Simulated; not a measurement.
# Scatterers in a linear Na chain, part 4 of 5

Aim: how strongly do single defects scatter electrons in this chain?

DFT PBE, plane waves, PAW; relaxation of a chain's period (the session's first sound run).

So far, conductance of the junction (G₀): step 5 (transmission, 14 atoms, spin none, defect HH set into the chain) 0.172; step 8 (transmission, 12 atoms, spin collinear, defect one Na replaced by Hf) 0.615.

### Step 10. Relaxation of the scattering region, 16 atoms, spin none, defect CCCC set into the chain

This step: DFT PBE, plane waves, PAW; relaxation of a junction in a chain, ends held.

System of this step: linear Na chain, CCCC set into the chain. The cell holds 16 atoms: 12 Na and 4 C. Cell: a = 7.500 Å, b = 7.500 Å, c = 45.756 Å, α = 90.0°, β = 90.0°, γ = 90.0°. Regions: held atoms, 7 atoms (7 Na); free atoms, 9 atoms (5 Na and 4 C). Vacuum lies along a and b. The structure's axis is c.

9 atoms at the defect are free to relax, while 7 stay where the perfect chain has them, so that the ends still repeat as a lead.

File input.yaml:

```yaml
crystal:
  lattice:
    - [7.5, 0.0, 0.0]
    - [0.0, 7.5, 0.0]
    - [0.0, 0.0, 45.7557586644]
  atoms:
    - { symbol: Na, position: [0.5, 0.5, 0.0] }
    - { symbol: Na, position: [0.5, 0.5, 0.073643478] }
    - { symbol: Na, position: [0.5, 0.5, 0.147286957] }
    - { symbol: Na, position: [0.5, 0.5, 0.220930435] }
    - { symbol: Na, position: [0.5, 0.5, 0.294573913] }
    - { symbol: Na, position: [0.5, 0.5, 0.368217392] }
    - { symbol: Na, position: [0.5, 0.5, 0.44186087] }
    - { symbol: Na, position: [0.5, 0.5, 0.631782608] }
    - { symbol: Na, position: [0.5, 0.5, 0.705426087] }
    - { symbol: Na, position: [0.5, 0.5, 0.779069565] }
    - { symbol: Na, position: [0.5, 0.5, 0.852713043] }
    - { symbol: Na, position: [0.5, 0.5, 0.926356522] }
    - { symbol: C, position: [0.5, 0.5, 0.492105912] }
    - { symbol: C, position: [0.5, 0.5, 0.519861981] }
    - { symbol: C, position: [0.5, 0.5, 0.54761805] }
    - { symbol: C, position: [0.5, 0.5, 0.575374119] }
kpoints:
  mp_grid: { grid: [1, 1, 2] }
scf:
  occupations: { method: fermi_dirac, width: 0.05 }
hamiltonian:
  xc: pbe
relax:
  constraints: [{ sites: [0, 1, 2, 3, 9, 10, 11] }]
  f_tol: 0.03
  max_steps: 40
```

On the command line:

```bash
> dft run input.yaml --threads 4 --pin off --max-ram 8192MiB --backend cpu --events-out ev --progress --plain --runs-dir out
```

Numbers of over 12 decimals in the logs are rounded to 6 here.

The program printed:

```text
[...]
Crystal: 16 atoms, lattice volume = 2573.761 Å³
Basis set: ecut = 420 eV, 50385 PW (Γ), exchange–correlation on 108×108×640 points (8 copies of the dense FFT grid, shifted against one another)
Bands: 78, of which v1, the nominal top of the filled ones, is band 62 counted from 1 (61 counted from 0)
Symmetry: 8 space group operations
[...]
k-points: 2
[...]
SCF iter   1: F=—  HF=-18830.155822 eV  |F-HF|=—  |Δ(HF+E_count)|=         —  Δρ=5.24e-3  dr2=2.00e1  ethr=1.77e-3  ⟨swp⟩=12.0  Hψ=761  notcnv=0  defer=4
[...]
SCF iter  15: F=-18828.759633 eV  HF=-18828.759634 eV  |F-HF|=1.20e-6  |Δ(HF+E_count)|=   1.43e-6  Δρ=5.93e-6  dr2=2.13e-6  ethr=1.81e-8  ⟨swp⟩=4.0  Hψ=367  notcnv=0
SCF 1 converged in 15 iterations: F = -18828.759633 eV  dr2 = 2.13e-6
[...]
relax step   1: F+E_penalty+E_count = -18828.75963302 eV  Δ(F+E_penalty+E_count) = +0.000e0 eV  max|allowed force component| = 5.178e0 eV/Å  Δτ_max = 0.0000 Å  (15 SCF iters, dr2 threshold 2.25e-5 eV, accepted)
[...]
SCF iter   9: F=-18829.132814 eV  HF=-18829.132875 eV  |F-HF|=6.04e-5  |Δ(HF+E_count)|=   4.06e-6  Δρ=4.99e-5  dr2=8.16e-5  ethr=8.06e-8  ⟨swp⟩=4.0  Hψ=552  notcnv=0
SCF 2 converged in 9 iterations: F = -18829.132814 eV  dr2 = 8.16e-5
[...]
relax step   2: F+E_penalty+E_count = -18829.13281435 eV  Δ(F+E_penalty+E_count) = -3.732e-1 eV  max|allowed force component| = 1.931e0 eV/Å  Δτ_max = 0.1767 Å  (9 SCF iters, dr2 threshold 1.00e-4 eV, accepted)
SCF iter   1: F=—  HF=-18829.231603 eV  |F-HF|=—  |Δ(HF+E_count)|=         —  Δρ=2.56e-3  dr2=1.15e0  ethr=1.23e-3  ⟨swp⟩=3.0  Hψ=266  notcnv=0  defer=7
[...]
SCF iter   6: F=-18829.177759 eV  HF=-18829.177790 eV  |F-HF|=3.02e-5  |Δ(HF+E_count)|=   9.43e-6  Δρ=2.75e-5  dr2=5.83e-5  ethr=8.06e-8  ⟨swp⟩=4.0  Hψ=418  notcnv=0
SCF 3 converged in 6 iterations: F = -18829.177759 eV  dr2 = 5.83e-5
[...]
relax step   3: F+E_penalty+E_count = -18829.17775945 eV  Δ(F+E_penalty+E_count) = -4.495e-2 eV  max|allowed force component| = 1.512e-1 eV/Å  Δτ_max = 0.0644 Å  (6 SCF iters, dr2 threshold 1.00e-4 eV, accepted)
[...]
relax step   4: F+E_penalty+E_count = -18829.19907291 eV  Δ(F+E_penalty+E_count) = -2.131e-2 eV  max|allowed force component| = 1.872e-1 eV/Å  Δτ_max = 0.1030 Å  (7 SCF iters, dr2 threshold 1.43e-6 eV, accepted)
[...]
relax step   5: F+E_penalty+E_count = -18829.20447590 eV  Δ(F+E_penalty+E_count) = -5.403e-3 eV  max|allowed force component| = 8.578e-3 eV/Å  Δτ_max = 0.0878 Å  (7 SCF iters, dr2 threshold 2.19e-6 eV, accepted)
[...]
SCF iter   4: F=-18829.204476 eV  HF=-18829.204476 eV  |F-HF|=3.40e-8  |Δ(HF+E_count)|=   7.28e-9  Δρ=1.10e-6  dr2=5.54e-8  ethr=8.06e-11  ⟨swp⟩=3.0  Hψ=557  notcnv=0
SCF 6 converged in 4 iterations: F = -18829.204476 eV  dr2 = 5.54e-8
relax step   6: F+E_penalty+E_count = -18829.20447637 eV  Δ(F+E_penalty+E_count) = -4.643e-7 eV  max|allowed force component| = 8.589e-3 eV/Å  Δτ_max = 0.0000 Å  (4 SCF iters, accepted)
SCF converged after 4 iterations
Free energy (F): -18829.204476 eV
[...]
Internal energy: -18829.075467 eV  (E = F + TS)
E sigma→0 (E₀):  -18829.139972 eV
Entropy (-TS):   -0.129009 eV (-8.063 meV/atom)
Fermi energy:    -2.514921 eV
[...]
--- Forces (eV/Å), atoms counted from 1 ---
  atom   1  Na     0.00000000     0.00000000     0.03243510
  atom   2  Na     0.00000000     0.00000000    -0.03261119
  atom   3  Na     0.00000000     0.00000000     0.04081271
  atom   4  Na     0.00000000     0.00000000    -0.04828568
  atom   5  Na     0.00000000     0.00000000    -0.00858930
  atom   6  Na     0.00000000     0.00000000     0.00294162
  atom   7  Na     0.00000000     0.00000000     0.00244281
  atom   8  Na     0.00000000     0.00000000     0.00306257
  atom   9  Na     0.00000000     0.00000000    -0.00578527
  atom  10  Na     0.00000000     0.00000000     0.00031522
  atom  11  Na     0.00000000     0.00000000     0.05940506
  atom  12  Na     0.00000000     0.00000000    -0.04020923
  atom  13  C     -0.00000000     0.00000000    -0.00049727
  atom  14  C     -0.00000000     0.00000000    -0.00105834
  atom  15  C      0.00000000     0.00000000     0.00216689
  atom  16  C     -0.00000000     0.00000000    -0.00663205
  max |Σ_I F_I| component: 8.63e-5 eV/Å
--- Relaxed structure (6 steps of the walk, 6 accepted, 0 SCFs on fresh bases) ---
  F+E_penalty+E_count = -18829.20447637 eV   max|allowed force component| = 8.589e-3 eV/Å
  atoms:
    - { symbol: Na, position: [0.5, 0.5, 0.0] }
    - { symbol: Na, position: [0.5, 0.5, 0.073643478] }
    - { symbol: Na, position: [0.5, 0.5, 0.147286957] }
    - { symbol: Na, position: [0.5, 0.5, 0.220930435] }
    - { symbol: Na, position: [0.5, 0.5, 0.295096] }
    - { symbol: Na, position: [0.5, 0.5, 0.365333] }
    - { symbol: Na, position: [0.5, 0.5, 0.446170] }
    - { symbol: Na, position: [0.5, 0.5, 0.628108] }
    - { symbol: Na, position: [0.5, 0.5, 0.708907] }
    - { symbol: Na, position: [0.5, 0.5, 0.779069565] }
    - { symbol: Na, position: [0.5, 0.5, 0.852713043] }
    - { symbol: Na, position: [0.5, 0.5, 0.926356522] }
    - { symbol: C, position: [0.5, 0.5, 0.495019] }
    - { symbol: C, position: [0.5, 0.5, 0.522395] }
    - { symbol: C, position: [0.5, 0.5, 0.551902] }
    - { symbol: C, position: [0.5, 0.5, 0.579278] }
```

Wall time 22 s (4 threads of Intel Xeon 6975P-C (Granite Rapids), shared host); peak memory 2.4 GiB.

Relaxation path:

```csv
step,energy less that of the first step (eV),largest force component (eV/Å)
1,0.0000,5.1784
2,-0.3732,1.9308
3,-0.4181,0.1512
4,-0.4394,0.1872
5,-0.4448,0.0086
6,-0.4448,0.0086
```

Forces are held to the 8 operations that the run works with; a distortion that breaks them can't arise in this run.

The atoms that moved most (Å):

```csv
atom,dx,dy,dz,length
Na7,0.000,0.000,0.197,0.197
C15,0.000,0.000,0.196,0.196
C16,0.000,0.000,0.179,0.179
Na8,0.000,0.000,-0.168,0.168
Na9,0.000,0.000,0.159,0.159
C13,0.000,0.000,0.133,0.133
Na6,0.000,0.000,-0.132,0.132
C14,0.000,0.000,0.116,0.116
```

Final coordinates:

```cif
data_structure
_symmetry_space_group_name_H-M 'P 1'
_symmetry_Int_Tables_number 1
_cell_length_a 7.5000
_cell_length_b 7.5000
_cell_length_c 45.7558
_cell_angle_alpha 90.000
_cell_angle_beta 90.000
_cell_angle_gamma 90.000
_cell_volume 2573.76
loop_
_atom_site_label
_atom_site_type_symbol
_atom_site_fract_x
_atom_site_fract_y
_atom_site_fract_z
_atom_site_occupancy
Na1 Na 0.50000 0.50000 0.00000 1
Na2 Na 0.50000 0.50000 0.07364 1
Na3 Na 0.50000 0.50000 0.14729 1
Na4 Na 0.50000 0.50000 0.22093 1
Na5 Na 0.50000 0.50000 0.29510 1
Na6 Na 0.50000 0.50000 0.36533 1
Na7 Na 0.50000 0.50000 0.44617 1
Na8 Na 0.50000 0.50000 0.62811 1
Na9 Na 0.50000 0.50000 0.70891 1
Na10 Na 0.50000 0.50000 0.77907 1
Na11 Na 0.50000 0.50000 0.85271 1
Na12 Na 0.50000 0.50000 0.92636 1
C13 C 0.50000 0.50000 0.49502 1
C14 C 0.50000 0.50000 0.52240 1
C15 C 0.50000 0.50000 0.55190 1
C16 C 0.50000 0.50000 0.57928 1
```

Numbers from this step:

* energy at zero smearing: -18829.1400 eV

The largest force component on a free atom ends at 0.009 eV/Å, under the limit of 0.03. The first C ends nearest to C at 1.25 Å and Na at 2.24 Å.

### Step 11. Transmission between the leads, 16 atoms, spin none, defect CCCC set into the chain

This step: DFT PBE, plane waves, PAW; transmission of a junction in a chain.

The transmission is computed for this geometry, without spin, unlike the transmission run before.

File input.yaml:

```yaml
crystal:
  lattice:
    - [7.5, 0.0, 0.0]
    - [0.0, 7.5, 0.0]
    - [0.0, 0.0, 45.7557586644]
  atoms:
    - { symbol: Na, position: [0.5, 0.5, 0.0] }
    - { symbol: Na, position: [0.5, 0.5, 0.073643478] }
    - { symbol: Na, position: [0.5, 0.5, 0.147286957] }
    - { symbol: Na, position: [0.5, 0.5, 0.220930435] }
    - { symbol: Na, position: [0.5, 0.5, 0.2950960344] }
    - { symbol: Na, position: [0.5, 0.5, 0.3653334723] }
    - { symbol: Na, position: [0.5, 0.5, 0.4461699724] }
    - { symbol: Na, position: [0.5, 0.5, 0.6281077047] }
    - { symbol: Na, position: [0.5, 0.5, 0.7089074734] }
    - { symbol: Na, position: [0.5, 0.5, 0.779069565] }
    - { symbol: Na, position: [0.5, 0.5, 0.852713043] }
    - { symbol: Na, position: [0.5, 0.5, 0.926356522] }
    - { symbol: C, position: [0.5, 0.5, 0.4950194965] }
    - { symbol: C, position: [0.5, 0.5, 0.5223952233] }
    - { symbol: C, position: [0.5, 0.5, 0.5519015408] }
    - { symbol: C, position: [0.5, 0.5, 0.5792778413] }
kpoints:
  mp_grid: { grid: [1, 1, 3] }
scf:
  occupations: { method: fermi_dirac, width: 0.05 }
hamiltonian:
  xc: pbe
output:
  transmission:
    e_range: [-2, 2]
    de: 0.035
    kmesh: [1, 1]
    reduced_basis: true
    leads: [[11, 0]]
  dos: { projected: true, e_range: [-4, 3] }
  write_potential: true
  write_density: true
  volumetric_format: npy
```

The program printed:

```text
[...]
Crystal: 16 atoms, lattice volume = 2573.761 Å³
Basis set: ecut = 420 eV, 50385 PW (Γ)
Bands: 78, of which v1, the nominal top of the filled ones, is band 62 counted from 1 (61 counted from 0)
Symmetry: 8 space group operations
[...]
k-points: 2 of 3 (time reversal used)
[...]
SCF iter   1: F=—  HF=-18830.637744 eV  |F-HF|=—  |Δ(HF+E_count)|=         —  Δρ=4.67e-3  dr2=1.77e1  ethr=1.77e-3  ⟨swp⟩=11.5  Hψ=763  notcnv=0  defer=3
[...]
SCF iter  18: F=-18829.204309 eV  HF=-18829.204309 eV  |F-HF|=6.28e-8  |Δ(HF+E_count)|=   6.09e-9  Δρ=7.79e-7  dr2=6.81e-8  ethr=8.06e-11  ⟨swp⟩=2.0  Hψ=288  notcnv=0
SCF 1 converged in 18 iterations: F = -18829.204309 eV  dr2 = 6.81e-8
[...]
transmission: 58 of 348 steps passed
transmission: 116 of 348 steps passed
[...]
transmission: 348 of 348 steps passed
WARN: The output density's exchange-correlation potential varies sharply where the density is thin. Do not read a vacuum level from v_tot or v_xc, or from such a field of the output density. On a cell that repeats whose density bears no net charge and no dipole along the vacuum's axis use v_es (v_loc + v_h of the components); under efield.dipole_correction with no amplitude use v_es + v_field, which holds any externa [...]
SCF converged after 18 iterations
Free energy (F): -18829.204309 eV
[...]
Internal energy: -18829.075294 eV  (E = F + TS)
E sigma→0 (E₀):  -18829.139802 eV
Entropy (-TS):   -0.129015 eV (-8.063 meV/atom)
Fermi energy:    -2.514910 eV
[...]
--- Band table (eV) ---
  k-point 0: bands = [... 58 lower, -2.9579, -2.7149, -2.6230, -2.6230, -2.4540, -2.1215, -1.7689, -1.3840, ... 12 higher]
  k-point 1: bands = [... 58 lower, -2.9568, -2.7164, -2.6230, -2.6230, -2.4522, -2.1237, -1.7664, -1.3867, ... 12 higher]
--- Transmission ---
  basis      : 497 plane waves across, 58 finite elements along
  points     : 1, standing for a mesh of 1 x 1
[...]
filled         : 16.9 meV over the level at which it is neutral
    channels       : 1.000000e0 a spin
[...]
junction   : crystal 0 to crystal 0, 1.68 to 44.07 Å
    transmission   : 1.876029e-4 a spin
[...]
conductance    : 2.5535e10 S/m² at 300 K (2.5509e10 on every other energy)
[...]
resistance     : 3.9155e1 Ω µm² beyond half of each lead's own
```

The job ended after 25 s (4 threads; peak memory 2.2 GiB).

Numbers from this step:

| Item | Value |
| --- | --- |
| energy at zero smearing | -18829.1398 eV |
| transmission at the energy nearest the Fermi level, one spin | 1.88e-4 |
| step of the lead's Hamiltonian | 18.3 meV |
| conductance of the junction | 1.85e-4 G₀ |

Table of transmission, one spin by energy, zero at the Fermi level:

```csv
energy (eV),"transmission, one spin"
-2.00,0
-1.90,0
-1.79,0
-1.69,0
-1.58,0
-1.48,0
-1.37,0
-1.23,0
-1.12,0
-1.02,0
-0.92,0
-0.81,4.7e-5
-0.70,8.6e-5
-0.60,9.9e-5
-0.49,9.8e-5
-0.39,1.1e-4
-0.28,1.3e-4
-0.18,1.7e-4
-0.07,1.9e-4
-0.04,1.9e-4
-0.01,1.9e-4
0.07,1.8e-4
0.17,1.6e-4
0.28,1.5e-4
0.38,1.6e-4
0.48,1.7e-4
0.59,1.9e-4
0.69,2.0e-4
0.80,2.1e-4
0.91,2.1e-4
1.01,2.0e-4
1.11,2.0e-4
1.22,1.9e-4
1.36,1.9e-4
1.47,1.8e-4
1.57,1.7e-4
1.68,1.5e-4
1.78,1.3e-4
1.89,9.9e-5
1.99,6.1e-5
```

Open channels of the lead, one spin against energy, zero at the Fermi level:

energy (eV), open channels of the lead, one spin and a bar:
```
   -0.915       0.00 
   -0.810       1.00 ##############################
   -0.705       1.00 ##############################
   -0.600       1.00 ##############################
   -0.495       1.00 ##############################
   -0.390       1.00 ##############################
   -0.285       1.00 ##############################
   -0.215       1.00 ##############################
   -0.110       1.00 ##############################
   -0.005       1.00 ##############################
    0.100       1.00 ##############################
    0.205       1.00 ##############################
    0.310       1.00 ##############################
    0.415       1.00 ##############################
    0.485       1.00 ##############################
    0.590       1.00 ##############################
    0.695       1.00 ##############################
    0.800       1.00 ##############################
    0.905       1.00 ##############################
    1.010       1.00 ##############################
    1.115       1.00 ##############################
    1.185       1.00 ##############################
    1.290       1.00 ##############################
    1.395       1.00 ##############################
    1.500       1.00 ##############################
    1.605       1.00 ##############################
    1.710       1.00 ##############################
    1.815       1.00 ##############################
    1.885       1.00 ##############################
```

Projected DOS an atom over height of the atomic layer and energy from the Fermi level. Layers: Na Na Na Na Na Na Na C C C C Na Na Na Na Na (hydrogen named only where alone); broadened by a Gaussian of 0.15 eV, since few k-points sample the long cell.

Values in states/eV, 22 rows by 16 columns, each cell a mean:
```
0.36 0.36 0.37 0.26 0.09 0.08 0.45 0.05 0.00 0.00 0.05 0.45 0.08 0.09 0.27 0.38
0.17 0.17 0.52 0.68 0.34 0.02 0.49 0.06 0.00 0.00 0.06 0.49 0.02 0.35 0.68 0.51
0.50 0.50 0.18 0.55 0.68 0.09 0.42 0.05 0.00 0.00 0.05 0.42 0.09 0.68 0.55 0.18
0.47 0.47 0.25 0.29 0.68 0.19 0.30 0.04 0.00 0.00 0.04 0.30 0.19 0.68 0.28 0.26
0.39 0.39 0.79 0.14 0.71 0.52 0.27 0.07 0.02 0.02 0.07 0.27 0.51 0.70 0.14 0.79
0.59 0.59 0.56 0.69 0.39 0.94 0.24 1.11 0.49 0.49 1.11 0.24 0.94 0.38 0.69 0.56
0.72 0.72 0.49 1.02 0.18 1.27 0.17 3.31 1.49 1.49 3.31 0.18 1.28 0.18 1.02 0.50
0.74 0.74 0.99 0.61 0.63 1.33 0.11 1.10 0.49 0.49 1.10 0.11 1.32 0.62 0.60 1.00
1.28 1.28 1.15 1.04 1.58 1.22 0.06 0.05 0.02 0.02 0.05 0.06 1.21 1.56 1.03 1.15
1.05 1.05 1.06 1.20 1.15 0.57 0.02 0.01 0.00 0.00 0.01 0.02 0.58 1.18 1.22 1.06
0.17 0.17 0.18 0.18 0.14 0.06 0.00 0.00 0.00 0.00 0.00 0.00 0.06 0.15 0.19 0.18
0.00 0.00 0.00 0.00 0.00 0.00 0.00 0.02 0.00 0.00 0.02 0.00 0.00 0.00 0.00 0.00
0.00 0.00 0.00 0.00 0.00 0.00 0.10 0.63 0.04 0.04 0.63 0.10 0.00 0.00 0.00 0.00
0.00 0.00 0.00 0.00 0.00 0.00 0.37 2.31 0.14 0.14 2.31 0.37 0.00 0.00 0.00 0.00
0.00 0.00 0.00 0.00 0.00 0.00 0.36 2.57 0.21 0.21 2.57 0.36 0.00 0.00 0.00 0.00
0.00 0.00 0.00 0.00 0.00 0.00 0.14 1.62 1.73 1.73 1.62 0.14 0.00 0.00 0.00 0.00
0.00 0.00 0.00 0.00 0.00 0.00 0.01 1.26 3.29 3.29 1.26 0.01 0.00 0.00 0.00 0.00
0.00 0.00 0.00 0.00 0.00 0.00 0.00 0.25 0.68 0.68 0.25 0.00 0.00 0.00 0.00 0.00
0.00 0.00 0.00 0.00 0.00 0.00 0.00 0.00 0.01 0.01 0.00 0.00 0.00 0.00 0.00 0.00
0.00 0.00 0.00 0.00 0.00 0.00 0.00 0.00 0.00 0.00 0.00 0.00 0.00 0.00 0.00 0.00
0.00 0.00 0.00 0.00 0.00 0.00 0.00 0.00 0.00 0.00 0.00 0.00 0.00 0.00 0.00 0.00
0.00 0.00 0.00 0.00 0.00 0.00 0.00 0.00 0.00 0.00 0.00 0.00 0.00 0.00 0.00 0.00
```
Columns: height of the atomic layer (Å) from 0 to 42.4 (not evenly spaced); rows upwards: energy from the Fermi level (eV) from -3.98 to 1.47.

The conductance is 1.9e-4 G₀, with 1 channel a spin open in the lead. The lead's Hamiltonian steps by 18.3 meV, which the program lets pass, though it counts in the error estimate.

[end of part 4 of 5]

[Logs are printed without paths, hosts, clocks, repeated set-up lines and the standing remarks that a program may print on its own settings, such as how far it seeks lower states.]

[Hosts, paths, dates, database ids (printed as entryN), source tags and the programs' standing remarks are cut or masked in the printed files.]
